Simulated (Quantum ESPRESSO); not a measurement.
# Si (2H polytype, cell built by hand): band edges, effective masses and transport, part 2 of 5

Aim: where do the bands of Si (2H polytype, cell built by hand) have their extrema, how heavy are electrons and holes, and what Seebeck coefficient follows?

Quantum ESPRESSO 7.5; DFT PBEsol, scalar-relativistic, plane waves, GBRV ultrasoft pseudopotentials.

So far, gap on the ground-state mesh (eV): step 2 (a first look on a coarse mesh) 0.249.

This is not the structure that Si takes at ambient pressure and room temperature (diamond type); it is a model or a phase of other conditions.

## Step 3: Relaxation

Band edges move by tens of meV for each per cent of volume, so cell and ions are relaxed before anything is read from the bands.

relax.in

```
 &control
    calculation='vc-relax',
    prefix='x',
    outdir='./tmp',
    pseudo_dir='./pseudo',
    tprnfor=.true.,
    tstress=.true.,
    forc_conv_thr=2.0d-05,
    etot_conv_thr=1.0d-07,
    nstep=40,
 /
 &system
    ibrav=0,
    nat=4,
    ntyp=1,
    ecutwfc=40.0,
    ecutrho=240.0,
    occupations='smearing',
    smearing='gaussian',
    degauss=0.002,
 /
 &electrons
    conv_thr=1.0d-11,
    mixing_beta=0.7,
    electron_maxstep=100,
 /
 &ions
 /
 &cell
    press_conv_thr=0.1,
 /
ATOMIC_SPECIES
 Si     28.0850  Si.upf
CELL_PARAMETERS angstrom
     3.840000000    0.000000000    0.000000000
    -1.920000000    3.325538000    0.000000000
     0.000000000    0.000000000    6.270694000
ATOMIC_POSITIONS crystal
 Si     0.333333000   0.666667000   0.562500000
 Si     0.666667000   0.333333000   0.062500000
 Si     0.333333000   0.666667000   0.937500000
 Si     0.666667000   0.333333000   0.437500000
K_POINTS automatic
 9 9 6 0 0 0
```

The run is started by

```bash
$ OMP_NUM_THREADS=1 mpirun -n 4 pw.x -nk 4 -in relax.in > relax.out
```

The program printed:

```text
[banner, memory and clock lines left out]
Program PWSCF v.7.5

     Message from routine setup:
     using ibrav=0 with symmetry is DISCOURAGED, use correct ibrav instead

     G-vector sticks info

     bravais-lattice index     =            0
     lattice parameter (alat)  =       7.2565  a.u.
     unit-cell volume          =     540.3876 (a.u.)^3
     number of atoms/cell      =            4
     number of atomic types    =            1
     number of electrons       =        16.00
     number of Kohn-Sham states=           12
     kinetic-energy cutoff     =      40.0000  Ry
     charge density cutoff     =     240.0000  Ry
     scf convergence threshold =      1.0E-11
     mixing beta               =       0.7000
     number of iterations used =            8  plain     mixing
     energy convergence thresh.=      1.0E-07
     force convergence thresh. =      2.0E-05
     press convergence thresh. =      1.0E-01
     Exchange-correlation= SLA  PW   PSX  PSC
                           (   1   4  10   8   0   0   0)
     nstep                     =           40

     celldm(1)=   7.256548  celldm(2)=   0.000000  celldm(3)=   0.000000
     celldm(4)=   0.000000  celldm(5)=   0.000000  celldm(6)=   0.000000

     crystal axes: (cart. coord. in units of alat)
               a(1) = (   1.000000   0.000000   0.000000 )
               a(2) = (  -0.500000   0.866026   0.000000 )
               a(3) = (   0.000000   0.000000   1.632993 )

     reciprocal axes: (cart. coord. in units 2 pi/alat)
               b(1) = (  1.000000  0.577350 -0.000000 )
               b(2) = (  0.000000  1.154700  0.000000 )
               b(3) = (  0.000000 -0.000000  0.612372 )

     PseudoPot. # 1 for Si read from file:
     ./pseudo/Si.upf
     Pseudo is Ultrasoft + core correction, Zval =  4.0
     Using radial grid of  899 points,  6 beta functions with:
                l(1) =   0
                l(2) =   0
                l(3) =   1
                l(4) =   1
                l(5) =   2
                l(6) =   2
     Q(r) pseudized with  8 coefficients,  rinner =    0.900   0.900   0.900
                                                       0.900   0.900

     atomic species   valence    mass     pseudopotential
     Si                4.00    28.08500     Si( 1.00)

     24 Sym. Ops., with inversion, found (12 have fractional translation)

   Cartesian axes

     site n.     atom                  positions (alat units)
         1        Si     tau(   1) = (  -0.0000005   0.5773506   0.9185587  )
         2        Si     tau(   2) = (   0.5000005   0.2886749   0.1020621  )
         3        Si     tau(   3) = (  -0.0000005   0.5773506   1.5309312  )
         4        Si     tau(   4) = (   0.5000005   0.2886749   0.7144345  )

     number of k points=    48  Gaussian smearing, width (Ry)=  0.0020
                       cart. coord. in units 2pi/alat
        k(    1) = (   0.0000000   0.0000000   0.0000000), wk =   0.0041152
        k(    2) = (   0.0000000   0.0000000   0.1020621), wk =   0.0082305
        k(    3) = (   0.0000000   0.0000000   0.2041241), wk =   0.0082305
        k(    4) = (   0.0000000   0.0000000  -0.3061862), wk =   0.0041152
        k(    5) = (   0.0000000   0.1283000   0.0000000), wk =   0.0246914
        k(    6) = (   0.0000000   0.1283000   0.1020621), wk =   0.0493827
        k(    7) = (   0.0000000   0.1283000   0.2041241), wk =   0.0493827
        k(    8) = (   0.0000000   0.1283000  -0.3061862), wk =   0.0246914
        k(    9) = (   0.0000000   0.2566001   0.0000000), wk =   0.0246914
        k(   10) = (   0.0000000   0.2566001   0.1020621), wk =   0.0493827
        k(   11) = (   0.0000000   0.2566001   0.2041241), wk =   0.0493827
        k(   12) = (   0.0000000   0.2566001  -0.3061862), wk =   0.0246914
        k(   13) = (   0.0000000   0.3849001   0.0000000), wk =   0.0246914
        k(   14) = (   0.0000000   0.3849001   0.1020621), wk =   0.0493827
        k(   15) = (   0.0000000   0.3849001   0.2041241), wk =   0.0493827
        k(   16) = (   0.0000000   0.3849001  -0.3061862), wk =   0.0246914
[...]
Dense  grid:    33941 G-vectors     FFT dimensions: (  36,  36,  60)

     Smooth grid:    18425 G-vectors     FFT dimensions: (  30,  30,  48)

     Initial potential from superposition of free atoms

     starting charge      15.9974, renormalised to      16.0000
     Starting wfcs are   16 randomized atomic wfcs

     per-process dynamical memory:    31.1 Mb

     Self-consistent Calculation

     iteration #  1     ecut=    40.00 Ry     beta= 0.70
     Davidson diagonalization with overlap
     ethr =  1.00E-02,  avg # of iterations =  3.0

     Threshold (ethr) on eigenvalues was too large:
     Diagonalizing with lowered threshold

     Davidson diagonalization with overlap
     ethr =  6.42E-04,  avg # of iterations =  1.5

     total energy              =     -38.23064644 Ry
     estimated scf accuracy    <       0.10916479 Ry

     iteration #  2     ecut=    40.00 Ry     beta= 0.70
     Davidson diagonalization with overlap
     ethr =  6.82E-04,  avg # of iterations =  1.0

     total energy              =     -38.23608906 Ry
     estimated scf accuracy    <       0.00362882 Ry

     iteration #  3     ecut=    40.00 Ry     beta= 0.70
     Davidson diagonalization with overlap
     ethr =  2.27E-05,  avg # of iterations =  5.5

     total energy              =     -38.23665322 Ry
     estimated scf accuracy    <       0.00007408 Ry

     iteration #  4     ecut=    40.00 Ry     beta= 0.70
     Davidson diagonalization with overlap
     ethr =  4.63E-07,  avg # of iterations =  5.2

     total energy              =     -38.23672463 Ry
     estimated scf accuracy    <       0.00000115 Ry

     iteration #  5     ecut=    40.00 Ry     beta= 0.70
     Davidson diagonalization with overlap
     ethr =  7.19E-09,  avg # of iterations =  3.9

     total energy              =     -38.23672575 Ry
     estimated scf accuracy    <       0.00000008 Ry

     iteration #  6     ecut=    40.00 Ry     beta= 0.70
     Davidson diagonalization with overlap
     ethr =  4.74E-10,  avg # of iterations =  2.0

     total energy              =     -38.23672575 Ry
     estimated scf accuracy    <          4.1E-09 Ry

     iteration #  7     ecut=    40.00 Ry     beta= 0.70
     Davidson diagonalization with overlap
     ethr =  2.56E-11,  avg # of iterations =  2.8

     total energy              =     -38.23672575 Ry
     estimated scf accuracy    <          2.1E-11 Ry

     iteration #  8     ecut=    40.00 Ry     beta= 0.70
[...]
Using radial grid of  899 points,  6 beta functions with:
                l(1) =   0
                l(2) =   0
                l(3) =   1
                l(4) =   1
                l(5) =   2
                l(6) =   2
     Q(r) pseudized with  8 coefficients,  rinner =    0.900   0.900   0.900
                                                       0.900   0.900

     atomic species   valence    mass     pseudopotential
     Si                4.00    28.08500     Si( 1.00)

     24 Sym. Ops., with inversion, found (12 have fractional translation)

   Cartesian axes

     site n.     atom                  positions (alat units)
         1        Si     tau(   1) = (  -0.0000005   0.5749393   0.9269714  )
         2        Si     tau(   2) = (   0.4979122   0.2874692   0.1037247  )
         3        Si     tau(   3) = (  -0.0000005   0.5749393   1.5427688  )
         4        Si     tau(   4) = (   0.4979122   0.2874692   0.7195221  )

     number of k points=    48  Gaussian smearing, width (Ry)=  0.0020
                       cart. coord. in units 2pi/alat
[...]
k(   41) = (   0.2231542   0.5153526  -0.0000000), wk =   0.0493827
        k(   42) = (   0.2231542   0.5153526   0.1012252), wk =   0.0987654
        k(   43) = (   0.2231542   0.5153526   0.2024504), wk =   0.0987654
        k(   44) = (   0.2231542   0.5153526  -0.3036757), wk =   0.0493827
        k(   45) = (   0.3347314   0.5797717  -0.0000000), wk =   0.0082305
        k(   46) = (   0.3347314   0.5797717   0.1012252), wk =   0.0164609
        k(   47) = (   0.3347314   0.5797717   0.2024504), wk =   0.0164609
        k(   48) = (   0.3347314   0.5797717  -0.3036757), wk =   0.0082305

     Dense  grid:    33941 G-vectors     FFT dimensions: (  36,  36,  60)

     Smooth grid:    18511 G-vectors     FFT dimensions: (  30,  30,  50)

     Initial potential from superposition of free atoms

     starting charge      15.9974, renormalised to      16.0000
     Starting wfcs are   16 randomized atomic wfcs

     per-process dynamical memory:    52.6 Mb

     Self-consistent Calculation

[...]
total energy              =     -38.23119531 Ry
[...]
iteration #  2     ecut=    40.00 Ry     beta= 0.70
     Davidson diagonalization with overlap
     ethr =  6.93E-04,  avg # of iterations =  1.0

     total energy              =     -38.23664184 Ry
     estimated scf accuracy    <       0.00349742 Ry

     iteration #  3     ecut=    40.00 Ry     beta= 0.70
     Davidson diagonalization with overlap
     ethr =  2.19E-05,  avg # of iterations =  2.2

     total energy              =     -38.23704575 Ry
     estimated scf accuracy    <       0.00006257 Ry

     iteration #  4     ecut=    40.00 Ry     beta= 0.70
     Davidson diagonalization with overlap
     ethr =  3.91E-07,  avg # of iterations =  3.9

     total energy              =     -38.23706176 Ry
     estimated scf accuracy    <       0.00000054 Ry

     iteration #  5     ecut=    40.00 Ry     beta= 0.70
     Davidson diagonalization with overlap
     ethr =  3.38E-09,  avg # of iterations =  4.5

     total energy              =     -38.23706245 Ry
     estimated scf accuracy    <       0.00000002 Ry

     iteration #  6     ecut=    40.00 Ry     beta= 0.70
     Davidson diagonalization with overlap
     ethr =  1.21E-10,  avg # of iterations =  4.0

     total energy              =     -38.23706246 Ry
     estimated scf accuracy    <          5.6E-10 Ry

     iteration #  7     ecut=    40.00 Ry     beta= 0.70
     Davidson diagonalization with overlap
     ethr =  3.51E-12,  avg # of iterations =  2.8

     total energy              =     -38.23706246 Ry
     estimated scf accuracy    <          7.2E-12 Ry

     iteration #  8     ecut=    40.00 Ry     beta= 0.70
     Davidson diagonalization with overlap
     ethr =  1.00E-13,  avg # of iterations =  3.6

     total energy              =     -38.23706246 Ry
     estimated scf accuracy    <          1.6E-12 Ry

     iteration #  9     ecut=    40.00 Ry     beta= 0.70
     Davidson diagonalization with overlap
     ethr =  1.00E-13,  avg # of iterations =  1.0

     End of self-consistent calculation

[...]
k =-0.0000-0.0000 0.1012 (  2322 PWs)   bands (ev):

[...]
k =-0.0000-0.0000 0.2025 (  2316 PWs)   bands (ev):

[...]
k = 0.1116 0.5798-0.0000 (  2300 PWs)   bands (ev):

[...]
k = 0.1116 0.5798 0.1012 (  2314 PWs)   bands (ev):

[...]
k = 0.1116 0.5798 0.2025 (  2316 PWs)   bands (ev):

[...]
k = 0.1116 0.5798-0.3037 (  2298 PWs)   bands (ev):

[...]
k = 0.2232 0.3865-0.0000 (  2317 PWs)   bands (ev):

[...]
k = 0.2232 0.3865 0.1012 (  2310 PWs)   bands (ev):

[...]
k = 0.2232 0.3865 0.2025 (  2303 PWs)   bands (ev):

[...]
k = 0.2232 0.3865-0.3037 (  2298 PWs)   bands (ev):

[...]
k = 0.2232 0.5154-0.0000 (  2312 PWs)   bands (ev):

    -3.4173  -2.0032  -1.0082   0.5549   1.4832   2.2349   3.3604   3.4490
     7.4707   9.6927  11.0218  11.1640

          k = 0.2232 0.5154 0.1012 (  2314 PWs)   bands (ev):

    -3.3372  -2.0603  -1.1019   0.2802   1.6027   2.5779   3.2297   3.7145
     7.8328   9.4076   9.7959  10.6941

          k = 0.2232 0.5154 0.2025 (  2306 PWs)   bands (ev):

    -3.1037  -2.3334  -1.0697  -0.2537   1.8781   2.7588   3.4152   4.3214
     7.9851   8.7934   9.2894  10.0070

          k = 0.2232 0.5154-0.3037 (  2302 PWs)   bands (ev):

    -2.7433  -2.7433  -0.7493  -0.7493   2.2744   2.2744   4.2545   4.2545
     7.9258   7.9258  10.1397  10.1397

          k = 0.3347 0.5798-0.0000 (  2301 PWs)   bands (ev):

    -2.6704  -2.6704  -0.1930  -0.1929   1.1307   2.7680   2.7681   3.0181
     7.0954  11.7097  11.7605  11.7605

          k = 0.3347 0.5798 0.1012 (  2328 PWs)   bands (ev):

    -2.6113  -2.6113  -0.4262  -0.4261   1.2132   2.7994   3.1414   3.1414
     7.5000  10.0799  10.0800  11.7280

          k = 0.3347 0.5798 0.2025 (  2316 PWs)   bands (ev):

    -2.4669  -2.4669  -0.8444  -0.8444   1.4561   2.3275   3.9223   3.9224
     8.5251   8.5842   8.5842  11.3320

          k = 0.3347 0.5798-0.3037 (  2292 PWs)   bands (ev):

    -2.3727  -2.3727  -1.0523  -1.0523   1.8422   1.8422   4.3931   4.3931
     7.8938   7.8938   9.9062   9.9062

     the Fermi energy is     6.5708 ev

!    total energy              =     -38.23706246 Ry
     estimated scf accuracy    <          3.3E-15 Ry
     smearing contrib. (-TS)   =      -0.00000000 Ry
     internal energy E=F+TS    =     -38.23706246 Ry

     The total energy is F=E-TS. E is the sum of the following terms:
     one-electron contribution =      10.13838067 Ry
     hartree contribution      =       2.23073976 Ry
     xc contribution           =     -17.05524254 Ry
     ewald contribution        =     -33.55094035 Ry

     convergence has been achieved in   9 iterations

     Forces acting on atoms (cartesian axes, Ry/au):

     atom    1 type  1   force =    -0.00000000   -0.00000000   -0.00000263
     atom    2 type  1   force =    -0.00000000    0.00000000   -0.00000263
     atom    3 type  1   force =     0.00000000   -0.00000000    0.00000263
     atom    4 type  1   force =    -0.00000000    0.00000000    0.00000263

     Total force =     0.000005     Total SCF correction =     0.000000

     Computing stress (Cartesian axis) and pressure

          total   stress  (Ry/bohr**3)                   (kbar)     P=       -0.02
  -0.00000015  -0.00000000   0.00000000           -0.02       -0.00        0.00
   0.00000000  -0.00000015   0.00000000            0.00       -0.02        0.00
  -0.00000000  -0.00000000  -0.00000016           -0.00       -0.00       -0.02

     XML data file, charge density, pseudopotentials, collected wavefunctions
```

Elapsed: 35 s, on 4 MPI ranks of Intel Xeon Platinum 8488C (Sapphire Rapids), shared host; peak memory 0.09 GiB.

Relaxation path:

```csv
step,energy less that of the first step (eV),largest force (eV/Å),volume (Å³)
1,0.0000,0.0573,80.08
2,-0.0026,0.0205,80.08
3,-0.0040,0.0619,80.08
4,-0.0044,0.0456,80.08
5,-0.0046,0.0107,80.07
6,-0.0046,0.0012,80.07
7,-0.0046,0.0001,80.07
8,-0.0046,0.0001,80.07
```

```csv
"conventional cell, symmetrised",before,after,change
a (Å),3.840,3.824,-0.4 %
b (Å),3.840,3.824,-0.4 %
c (Å),6.271,6.323,+0.8 %
volume (Å³/atom),20.02,20.02,-0.0 %
```

Final coordinates:

```cif
data_structure
_symmetry_space_group_name_H-M 'P 1'
_symmetry_Int_Tables_number 1
_cell_length_a 3.8240
_cell_length_b 3.8240
_cell_length_c 6.3225
_cell_angle_alpha 90.000
_cell_angle_beta 90.000
_cell_angle_gamma 120.000
_cell_volume 80.07
loop_
_atom_site_label
_atom_site_type_symbol
_atom_site_fract_x
_atom_site_fract_y
_atom_site_fract_z
_atom_site_occupancy
Si1 Si 0.33333 0.66667 0.56300 1
Si2 Si 0.66667 0.33333 0.06300 1
Si3 Si 0.33333 0.66667 0.93700 1
Si4 Si 0.66667 0.33333 0.43700 1
```

Numbers from this step:

```
free energy                  : -520.2417 eV
energy per atom              : -130.0604 eV
pressure                     : -0.002 GPa
gap on the ground-state mesh : 0.3364 eV
```

The relaxation ends with a largest force of 6.8e-5 eV/Å.

(Part 2 of 5 ends here.)

[Launcher and loader lines and one remark on files are left out of these logs.]

[Logs are printed without paths, hosts, clocks, repeated set-up lines and the standing remarks that a program may print on its own settings, such as how far it seeks lower states.]

[Hosts, paths, dates, database ids (printed as entryN), source tags and the programs' standing remarks are cut or masked in the printed files.]
